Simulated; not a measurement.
# Simulated STM of Pd(100)-(3x1) missing row, part 2 of 3

Aim: Tersoff-Hamann images and vacuum spectra of Pd(100)-(3x1) missing row.

Plane-wave DFT, PBE, built-in PAW (the session's first sound run).

So far, work function, upper face (eV): step 2 (relaxation) 4.89.

### 3. Images and spectra

This step: plane-wave DFT, PBE, built-in PAW; Tersoff-Hamann images.

In the Tersoff-Hamann model the current follows the density of the states between the Fermi level and the bias, at the tip's place. That density is a faint tail, so the mesh is dense, empty bands are added and converged tightly, and narrow windows give the spectrum.

The input, input.yaml:

```yaml
crystal:
  lattice:
    - [8.2519361364, 0.0, 0.0]
    - [0.0, 2.7506453788, 0.0]
    - [0.0, 0.0, 22.835]
  atoms:
    - { symbol: Pd, position: [0.1666666667, 0.5, 0.3722356032] }
    - { symbol: Pd, position: [0.5000000017, 0.5, 0.3722356032] }
    - { symbol: Pd, position: [0.8333333317, 0.5, 0.3722356032] }
    - { symbol: Pd, position: [1.7e-09, 0.0, 0.4574118677] }
    - { symbol: Pd, position: [0.3333333317, 0.0, 0.4574118677] }
    - { symbol: Pd, position: [0.6666666667, 0.0, 0.4574118677] }
    - { symbol: Pd, position: [0.1666666667, 0.5, 0.5422569969] }
    - { symbol: Pd, position: [0.5059257702, 0.5, 0.5466553418] }
    - { symbol: Pd, position: [0.8274075632, 0.5, 0.5466553418] }
    - { symbol: Pd, position: [0.0039167879, 0.0, 0.6281070403] }
    - { symbol: Pd, position: [0.3294165454, 0.0, 0.6281070403] }
kpoints:
  mp_grid: { grid: [8, 22, 1] }
hamiltonian:
  xc: pbe
scf:
  occupations: { method: fermi_dirac, width: 0.05 }
  convergence: { dr2_threshold: 1.0e-09 }
  n_extra_bands: 23
efield:
  axis: 3
  dipole_correction: true
  ramp_position: 0.97
  ramp_width: 0.06
output:
  band_densities:
    - { e_range: [-0.1, 0] }
    - { e_range: [-0.5, 0] }
    - { e_range: [-1.0, 0] }
    - { e_range: [0, 0.1] }
    - { e_range: [0, 0.5] }
    - { e_range: [0, 1.0] }
    - { e_range: [-2.0, -1.8] }
    - { e_range: [-1.8, -1.6] }
    - { e_range: [-1.6, -1.4] }
    - { e_range: [-1.4, -1.2] }
    - { e_range: [-1.2, -1.0] }
    - { e_range: [-1.0, -0.8] }
    - { e_range: [-0.8, -0.6] }
    - { e_range: [-0.6, -0.4] }
    - { e_range: [-0.4, -0.2] }
    - { e_range: [-0.2, 0.0] }
    - { e_range: [0.0, 0.2] }
    - { e_range: [0.2, 0.4] }
    - { e_range: [0.4, 0.6] }
    - { e_range: [0.6, 0.8] }
    - { e_range: [0.8, 1.0] }
    - { e_range: [1.0, 1.2] }
    - { e_range: [1.2, 1.4] }
    - { e_range: [1.4, 1.6] }
    - { e_range: [1.6, 1.8] }
    - { e_range: [1.8, 2.0] }
  band_residual_tolerance: 0.0001
  dos: { projected: true, e_range: [-5, 4] }
  write_potential: true
  write_density: true
  volumetric_format: npy
```

Run with:

```console
$ dft run input.yaml --threads 4 --pin off --max-ram 6144MiB --backend cpu --events-out ev --progress --plain --runs-dir out
```

Numbers of over 12 decimals in the logs are rounded to 6 here.

Output:

```text
[...]
Crystal: 11 atoms, lattice volume = 518.312 Å³
Basis set: ecut = 420 eV, 10171 PW (Γ)
Bands: 122, of which v1, the nominal top of the filled ones, is band 99 counted from 1 (98 counted from 0)
Symmetry: 4 space group operations
[...]
k-points: 60 of 176
[...]
SCF iter   1: F=—  HF=-76696.816115 eV  |F-HF|=—  |Δ(HF+E_count)|=         —  Δρ=7.99e-3  dr2=1.48e0  ethr=1.77e-3  p=0.012 e·Å  D=4.16e-3 V/Å  ΔV_dip=-0.10 eV  dr2_dipole=1.41e-1  V_vac-E_F(+/−)=4.72/4.81 eV  ⟨swp⟩=8.2  Hψ=32656  notcnv=0  defer=237
[...]
SCF iter  15: F=-76696.763903 eV  HF=-76696.763903 eV  |F-HF|=1.75e-10  |Δ(HF+E_count)|=   4.93e-9  Δρ=2.98e-7  dr2=8.64e-10  ethr=1.00e-12  p=0.027 e·Å  D=9.52e-3 V/Å  ΔV_dip=-0.22 eV  dr2_dipole=1.77e-11  V_vac-E_F(+/−)=4.88/5.10 eV  ⟨swp⟩=18.8  Hψ=36614  notcnv=0
SCF 1 converged in 15 iterations: F = -76696.763903 eV  dr2 = 8.64e-10
[...]
SCF converged after 15 iterations
Free energy (F): -76696.763903 eV
[...]
Internal energy: -76696.553304 eV  (E = F + TS)
E sigma→0 (E₀):  -76696.658604 eV
Entropy (-TS):   -0.210599 eV (-19.145 meV/atom)
Fermi energy:    2.773975 eV
Dipole field:    D = 0.009523 V/Å  (p = 0.027278 e·Å, saw-weighted, corrected)
Work function:   Φ+ = 4.8807 eV   Φ− = 5.0982 eV
[...]
--- Band table (eV; the first three rows and the last of 60) ---
  k-point 0: bands = [... 95 lower, 2.4138, 2.4666, 2.6565, 2.6968, 2.7087, 2.7096, 2.7720, 2.8229, ... 19 higher]
  k-point 1: bands = [... 95 lower, 2.4227, 2.4651, 2.6058, 2.6722, 2.6839, 2.6879, 2.7674, 2.8292, ... 19 higher]
  k-point 2: bands = [... 95 lower, 2.3569, 2.4887, 2.5058, 2.6233, 2.6652, 2.6822, 2.7612, 2.7705, ... 19 higher]
  k-point 59: bands = [... 95 lower, 2.9746, 3.1260, 3.2122, 3.4252, 5.6029, 5.6827, 5.6848, 5.7707, ... 19 higher]
--- Band densities, each state counted as filled ---
  window                                       electrons  max residual (eV)  cut levels
  e_range: [-0.1, 0]                            2.613636             5.0e-6           0
  e_range: [-0.5, 0]                           13.647727             5.0e-6           0
  e_range: [-1, 0]                             27.363636             5.0e-6           0
  e_range: [0, 0.1]                             3.000000             9.8e-6           0
  e_range: [0, 0.5]                             5.977273             2.6e-5           0
  e_range: [0, 1]                               7.522727             4.7e-5           0
  e_range: [-2, -1.8]                           4.454545             2.3e-6           0
  e_range: [-1.8, -1.6]                         4.193182             1.8e-6           0
  e_range: [-1.6, -1.4]                         4.727273             1.9e-6           0
  e_range: [-1.4, -1.2]                         4.670455             1.9e-6           0
  e_range: [-1.2, -1]                           4.920455             2.0e-6           0
  e_range: [-1, -0.8]                           5.784091             2.2e-6           0
  e_range: [-0.8, -0.6]                         5.113636             2.5e-6           0
  e_range: [-0.6, -0.4]                         5.863636             2.6e-6           0
  e_range: [-0.4, -0.2]                         5.431818             2.5e-6           0
  e_range: [-0.2, 0]                            5.170455             5.0e-6           0
  e_range: [0, 0.2]                             4.215909             2.0e-5           0
  e_range: [0.2, 0.4]                           1.409091             2.6e-5           0
  e_range: [0.4, 0.6]                           0.727273             3.6e-5           0
  e_range: [0.6, 0.8]                           0.511364             4.7e-5           0
  e_range: [0.8, 1]                             0.659091             3.3e-5           0
  e_range: [1, 1.2]                             0.454545             3.7e-5           0
  e_range: [1.2, 1.4]                           0.625000             3.0e-5           0
  e_range: [1.4, 1.6]                           0.681818             3.0e-5           0
  e_range: [1.6, 1.8]                           0.704545             2.7e-5           0
  e_range: [1.8, 2]                             0.602273             2.6e-5           0
```

Run time: 2.5 min. Hardware: 4 threads of Arm Neoverse V2, shared host; peak memory 4 GiB; 10 min of CPU time.

This step gave:

* energy at zero smearing: -76696.6586 eV
* work function, upper face: 4.881 eV
* work function, lower face: 5.098 eV
* dipole along the normal: 0.02728 e·Å
* decay constant at -0.1 V: 1.173 Å⁻¹
* decay constant at -0.5 V: 1.247 Å⁻¹
* decay constant at -1 V: 1.266 Å⁻¹
* decay constant at +0.1 V: 1.161 Å⁻¹
* decay constant at +0.5 V: 1.127 Å⁻¹
* decay constant at +1 V: 1.110 Å⁻¹
* step between the vacuum levels: -0.2175 eV

Tip height over the top atom over a1 and a2. Constant current at the density 3.046e-06 e/Å^3, sample bias +0.1 V.

Ten even steps from '0' (3.52 Å) to '9' (4.13 Å):
```
999999999999987653100013567899
999999999999987653100013567899
999999999999987653100013567899
999999999999987643100013467899
999999999999987643100013467899
999999999999987643100013467899
999999999999987643100013467899
999999999999887643100013467889
999999999999887643100013467889
999999999999887643100013467889
999999999999887643100013467889
999999999999887643100013467889
999999999999987643100013467899
999999999999987643100013467899
999999999999987643100013467899
999999999999987643100013467899
999999999999987653100013567899
999999999999987653100013567899
999999999999987653100013567899
999999999999987653200023567899
```
Columns: a1 from 0 to 0.967; rows upwards: a2 from 0 to 0.95.

Tip height over the top atom over a1 and a2. Constant current at the density 1.573e-05 e/Å^3, sample bias +0.5 V.

Values in Å, 12 rows by 16 columns, each cell a mean:
```
4.15 4.18 4.20 4.20 4.18 4.14 4.07 3.96 3.80 3.60 3.45 3.47 3.63 3.82 3.98 4.08
4.15 4.18 4.20 4.20 4.18 4.14 4.07 3.96 3.79 3.60 3.45 3.47 3.63 3.82 3.97 4.08
4.15 4.18 4.19 4.19 4.18 4.14 4.07 3.96 3.79 3.60 3.45 3.46 3.62 3.81 3.97 4.08
4.15 4.18 4.19 4.19 4.18 4.14 4.07 3.95 3.78 3.59 3.44 3.46 3.62 3.81 3.97 4.08
4.14 4.18 4.19 4.19 4.17 4.14 4.06 3.95 3.78 3.59 3.44 3.45 3.62 3.81 3.96 4.07
4.14 4.18 4.19 4.19 4.17 4.13 4.06 3.95 3.78 3.59 3.44 3.45 3.61 3.81 3.96 4.07
4.14 4.18 4.19 4.19 4.17 4.13 4.06 3.95 3.78 3.59 3.44 3.45 3.61 3.81 3.96 4.07
4.14 4.18 4.19 4.19 4.17 4.14 4.07 3.95 3.78 3.59 3.44 3.46 3.62 3.81 3.97 4.08
4.15 4.18 4.19 4.19 4.18 4.14 4.07 3.96 3.79 3.59 3.44 3.46 3.62 3.81 3.97 4.08
4.15 4.18 4.20 4.19 4.18 4.14 4.07 3.96 3.79 3.60 3.45 3.46 3.63 3.82 3.97 4.08
4.15 4.18 4.20 4.20 4.18 4.14 4.07 3.96 3.79 3.60 3.45 3.47 3.63 3.82 3.97 4.08
4.15 4.19 4.20 4.20 4.18 4.14 4.07 3.96 3.80 3.60 3.45 3.47 3.63 3.82 3.98 4.08
```
Columns: a1 from 0 to 0.967; rows upwards: a2 from 0 to 0.95.

Tip height over the top atom over a1 and a2. Constant current at the density 3.003e-05 e/Å^3, sample bias +1 V.

Values in Å, 12 rows by 16 columns, each cell a mean:
```
4.14 4.16 4.17 4.17 4.16 4.13 4.08 3.98 3.83 3.66 3.54 3.55 3.69 3.86 3.99 4.09
4.14 4.16 4.17 4.17 4.16 4.13 4.08 3.98 3.83 3.66 3.53 3.55 3.69 3.85 3.99 4.09
4.14 4.16 4.16 4.16 4.16 4.13 4.07 3.98 3.83 3.66 3.53 3.54 3.68 3.85 3.99 4.08
4.13 4.15 4.16 4.16 4.15 4.13 4.07 3.97 3.83 3.65 3.53 3.54 3.68 3.85 3.99 4.08
4.13 4.15 4.16 4.16 4.15 4.13 4.07 3.97 3.82 3.65 3.52 3.54 3.68 3.84 3.98 4.08
4.13 4.15 4.16 4.16 4.15 4.12 4.07 3.97 3.82 3.65 3.52 3.54 3.68 3.84 3.98 4.08
4.13 4.15 4.16 4.16 4.15 4.12 4.07 3.97 3.82 3.65 3.52 3.54 3.68 3.84 3.98 4.08
4.13 4.15 4.16 4.16 4.15 4.13 4.07 3.97 3.82 3.65 3.53 3.54 3.68 3.85 3.98 4.08
4.14 4.16 4.16 4.16 4.15 4.13 4.07 3.98 3.83 3.66 3.53 3.54 3.68 3.85 3.99 4.08
4.14 4.16 4.17 4.17 4.16 4.13 4.08 3.98 3.83 3.66 3.53 3.54 3.68 3.85 3.99 4.08
4.14 4.16 4.17 4.17 4.16 4.13 4.08 3.98 3.83 3.66 3.53 3.55 3.69 3.85 3.99 4.09
4.14 4.16 4.17 4.17 4.16 4.13 4.08 3.98 3.83 3.66 3.54 3.55 3.69 3.86 3.99 4.09
```
Columns: a1 from 0 to 0.967; rows upwards: a2 from 0 to 0.95.

Tip height over the top atom over a1 and a2. Constant current at the density 2.444e-06 e/Å^3, sample bias -0.1 V.

Values in Å, 12 rows by 16 columns, each cell a mean:
```
4.16 4.19 4.20 4.20 4.18 4.15 4.08 3.97 3.80 3.59 3.42 3.43 3.62 3.83 3.99 4.09
4.16 4.18 4.20 4.19 4.18 4.15 4.08 3.97 3.80 3.59 3.41 3.43 3.62 3.82 3.98 4.09
4.15 4.18 4.19 4.19 4.18 4.14 4.07 3.96 3.79 3.58 3.40 3.42 3.61 3.81 3.98 4.08
4.14 4.17 4.19 4.18 4.17 4.14 4.07 3.95 3.78 3.56 3.39 3.40 3.59 3.80 3.97 4.08
4.14 4.17 4.18 4.18 4.17 4.13 4.06 3.94 3.77 3.55 3.38 3.39 3.58 3.79 3.96 4.07
4.14 4.17 4.18 4.18 4.16 4.13 4.06 3.94 3.76 3.55 3.37 3.39 3.58 3.79 3.96 4.07
4.14 4.17 4.18 4.18 4.17 4.13 4.06 3.94 3.77 3.55 3.37 3.39 3.58 3.79 3.96 4.07
4.14 4.17 4.18 4.18 4.17 4.13 4.06 3.95 3.77 3.56 3.38 3.40 3.59 3.80 3.96 4.07
4.15 4.18 4.19 4.19 4.17 4.14 4.07 3.96 3.78 3.57 3.39 3.41 3.60 3.81 3.97 4.08
4.15 4.18 4.19 4.19 4.18 4.15 4.08 3.97 3.79 3.58 3.41 3.42 3.61 3.82 3.98 4.09
4.16 4.19 4.20 4.20 4.18 4.15 4.08 3.97 3.80 3.59 3.41 3.43 3.62 3.83 3.99 4.09
4.16 4.19 4.20 4.20 4.19 4.15 4.09 3.98 3.81 3.60 3.42 3.44 3.63 3.83 3.99 4.10
```
Columns: a1 from 0 to 0.967; rows upwards: a2 from 0 to 0.95.

Density over a1 and a2. Constant height 4 Å over the top atom, sample bias -1 V.

Ten even steps from '0' (0.52 × 1e-5 e/Å³) to '9' (3.33 × 1e-5 e/Å³):
```
999999999998764321000001234678
999999999998754321000001234578
999999999998754321000001234578
999999999998754321000001234578
899999999988754321000001234578
899999999987654321000001234567
899999999987654321000001234567
899999999987654311000001134567
889999999887654311000001134567
889999999887654311000001134567
889999999887654311000001134567
899999999987654311000001134567
899999999987654321000001234567
899999999987654321000001234567
899999999988754321000001234578
999999999998754321000001234578
999999999998754321000001234578
999999999998754321000001234578
999999999998764321000001234678
999999999998764321000001234678
```
Columns: a1 from 0 to 0.967; rows upwards: a2 from 0 to 0.95.

The local density of states 4 A over the top atom by energy, zero at the Fermi level; values in e/(Å³ eV):

```
energy (eV)  mean over the cell  over Pd (atom 10)
      -1.90              3.1e-6             4.6e-6
      -1.70              2.8e-6             3.6e-6
      -1.50              3.8e-6             5.2e-6
      -1.30              4.9e-6             6.8e-6
      -1.10              9.2e-6             1.4e-5
      -0.90              2.0e-5             3.1e-5
      -0.70              2.6e-5             3.8e-5
      -0.50              2.3e-5             3.7e-5
      -0.30              1.8e-5             2.7e-5
      -0.10              1.7e-5             2.5e-5
      -0.05              2.4e-5             3.5e-5
       0.05              3.0e-5             4.1e-5
       0.10              3.3e-5             4.5e-5
       0.30              2.8e-5             3.9e-5
       0.50              3.4e-5             4.6e-5
       0.70              2.0e-5             2.6e-5
       0.90              3.5e-5             4.7e-5
       1.10              2.8e-5             4.0e-5
       1.30              8.5e-5             1.2e-4
       1.50              5.5e-5             7.6e-5
       1.70              8.0e-5             1.1e-4
       1.90              1.2e-4             1.6e-4
```

States from -0.1 to 0 eV. The planar mean of the window's density by height over the top atom:

| height over the top atom (Å) | planar mean of the window's density (e/Å³) |
| --- | --- |
| 1.50 | 7.4e-4 |
| 1.75 | 4.2e-4 |
| 2.00 | 2.4e-4 |
| 2.25 | 1.4e-4 |
| 2.50 | 7.8e-5 |
| 2.75 | 4.4e-5 |
| 3.00 | 2.5e-5 |
| 3.25 | 1.4e-5 |
| 3.50 | 7.9e-6 |
| 3.75 | 4.4e-6 |
| 4.00 | 2.4e-6 |
| 4.25 | 1.4e-6 |
| 4.50 | 7.5e-7 |
| 4.75 | 4.1e-7 |
| 5.00 | 2.3e-7 |
| 5.25 | 1.3e-7 |
| 5.50 | 7.0e-8 |
| 5.75 | 3.9e-8 |
| 6.00 | 2.1e-8 |
| 6.25 | 1.2e-8 |
| 6.50 | 6.6e-9 |
| 6.75 | 3.7e-9 |

Projected DOS per atom over height of the atomic layer and energy from the Fermi level. Layers: Pd3 Pd3 Pd3 Pd2 from below.

Ten even steps from '0' (0.01 states/eV) to '9' (3.02 states/eV), each cell a mean:
```
0000
0000
0000
0000
0000
0000
0000
0000
0000
4555
8779
9669
8577
8558
9458
7778
5575
5555
5655
4752
2961
0320
```
Columns: height of the atomic layer (Å) from 8.5 to 14.3; rows upwards: energy from the Fermi level (eV) from -4.97 to 3.92.

Band density in the ca plane at fractional y = 0.500, with atoms of Pd within 0.2 Å of it.

Values in Å⁻³, 12 rows by 16 columns, each cell a mean:
```
0.00 0.00 0.00 0.00 0.01 0.02 0.00 0.00 0.01 0.02 0.00 0.00 0.00 0.00 0.00 0.00
0.00 0.00 0.00 0.00 0.03 0.10 0.01 0.00 0.02 0.11 0.01 0.00 0.00 0.00 0.00 0.00
0.00 0.00 0.00 0.00 0.02 0.08 0.01 0.00 0.03 0.10 0.01 0.00 0.00 0.00 0.00 0.00
0.00 0.00 0.00 0.00 0.00 0.01 0.00 0.00 0.00 0.01 0.00 0.00 0.00 0.00 0.00 0.00
0.00 0.00 0.00 0.00 0.01 0.02 0.00 0.00 0.01 0.03 0.00 0.00 0.00 0.00 0.00 0.00
0.00 0.00 0.00 0.00 0.03 0.10 0.01 0.00 0.03 0.11 0.01 0.00 0.00 0.00 0.00 0.00
0.00 0.00 0.00 0.00 0.02 0.08 0.01 0.00 0.02 0.09 0.01 0.00 0.00 0.00 0.00 0.00
0.00 0.00 0.00 0.00 0.00 0.01 0.00 0.00 0.00 0.01 0.00 0.00 0.00 0.00 0.00 0.00
0.00 0.00 0.00 0.00 0.01 0.03 0.00 0.00 0.01 0.02 0.00 0.00 0.00 0.00 0.00 0.00
0.00 0.00 0.00 0.00 0.02 0.11 0.01 0.00 0.03 0.09 0.00 0.00 0.00 0.00 0.00 0.00
0.00 0.00 0.00 0.00 0.02 0.09 0.01 0.00 0.03 0.07 0.00 0.00 0.00 0.00 0.00 0.00
0.00 0.00 0.00 0.00 0.00 0.01 0.00 0.00 0.00 0.01 0.00 0.00 0.00 0.00 0.00 0.00
```
Columns run along c (16.0 Å, from fractional 0.15 to 0.85 of the cell), rows up along a (8.3 Å). Atoms in or near the plane, at fractional coordinates: Pd at (0.37, 0.17), Pd at (0.37, 0.50), Pd at (0.37, 0.83), Pd at (0.54, 0.17), Pd at (0.55, 0.51), Pd at (0.55, 0.83).

Band density in the ca plane at fractional y = 0.500, with atoms of Pd within 0.2 Å of it.

Ten steps, logarithmic in the rise over the least value, from '0' (0.00 Å⁻³) to '9' (0.77 Å⁻³), each cell a mean:
```
00000000000122332101110123321111211000000000
00000000001246665201101357652111111000000000
00000000002368997410002589974211110000000000
00000000002469998510003699985211000000000000
00000000001368887410002689875210000000000000
00000000001245664201101467653100000000000000
00000000001122221001110133321100000000000000
00000000000122221011110122221100000000000000
00000000001235554101101357643100000000000000
00000000001357887410002589874210000000000000
00000000002469998510003699985210000000000000
00000000002368998410002689974211110000000000
00000000001246775300101367752111110000000000
00000000001123332101110134421111111000000000
00000000000112111011110012110111211000000000
00000000001234443101111234421111111000000000
00000000001357776300002577752111110000000000
00000000002469998510003689863111110000000000
00000000012469998510003799863101110000000000
00000000001357886310002577752111110000000000
00000000001234543101111245431111111000000000
00000000000112111011110012110111211000000000
```
Columns run along c (16.0 Å, from fractional 0.15 to 0.85 of the cell), rows up along a (8.3 Å). Atoms in or near the plane, at fractional coordinates: Pd at (0.37, 0.17), Pd at (0.37, 0.50), Pd at (0.37, 0.83), Pd at (0.54, 0.17), Pd at (0.55, 0.51), Pd at (0.55, 0.83).

Band density in the ca plane at fractional y = 0.500, with atoms of Pd within 0.2 Å of it.

Ten steps, logarithmic in the rise over the least value, from '0' (0.0 Å⁻³) to '9' (1.7 Å⁻³), each cell a mean:
```
00000000001223332111110122211112221000000000
00000000001346665200101356642111111000000000
00000000002468998410002588874111110000000000
00000000012479998520003699975211000000000000
00000000002368887410012588874210000000000000
00000000001245664201111356653100000000000000
00000000001122221011111123322100000000000000
00000000001122221011110122221100000000000000
00000000001235554201111356543100000000000000
00000000001357887410012588874210000000000000
00000000012479998520003699985210000000000000
00000000002468998510002689874211110000000000
00000000001356775310101356642111111000000000
00000000001233432101110123321112211000000000
00000000001122221011110012110112221000000000
00000000001234443101111234321112211000000000
00000000001357776310012467642111111000000000
00000000002468998510013689863111110000000000
00000000002469998510013689863111110000000000
00000000001357786310012577752111111000000000
00000000001234543101111245421112211000000000
00000000001122221011110112110112221000000000
```
Columns run along c (16.0 Å, from fractional 0.15 to 0.85 of the cell), rows up along a (8.3 Å). Atoms in or near the plane, at fractional coordinates: Pd at (0.37, 0.17), Pd at (0.37, 0.50), Pd at (0.37, 0.83), Pd at (0.54, 0.17), Pd at (0.55, 0.51), Pd at (0.55, 0.83).

By hand: a state at energy E under a flat barrier decays with κ = 0.512 √(barrier in eV) Å⁻¹. For the window at +0.1 V the mean barrier is 4.88 − (+0.05) = 4.83 eV, so κ = 1.13 Å⁻¹ for states at the zone centre; the fit gives 1.16 Å⁻¹. It is larger, as for states with momentum along the surface, which decay faster.

Over the biases and setpoints the corrugation runs from 0.61 to 0.87 Å.

(Continued in part 3 of 3.)

[Logs are printed without paths, hosts, clocks, repeated set-up lines and the standing remarks that a program may print on its own settings, such as how far it seeks lower states.]

[Hosts, paths, dates, database ids (printed as entryN), source tags and the programs' standing remarks are cut or masked in the printed files.]
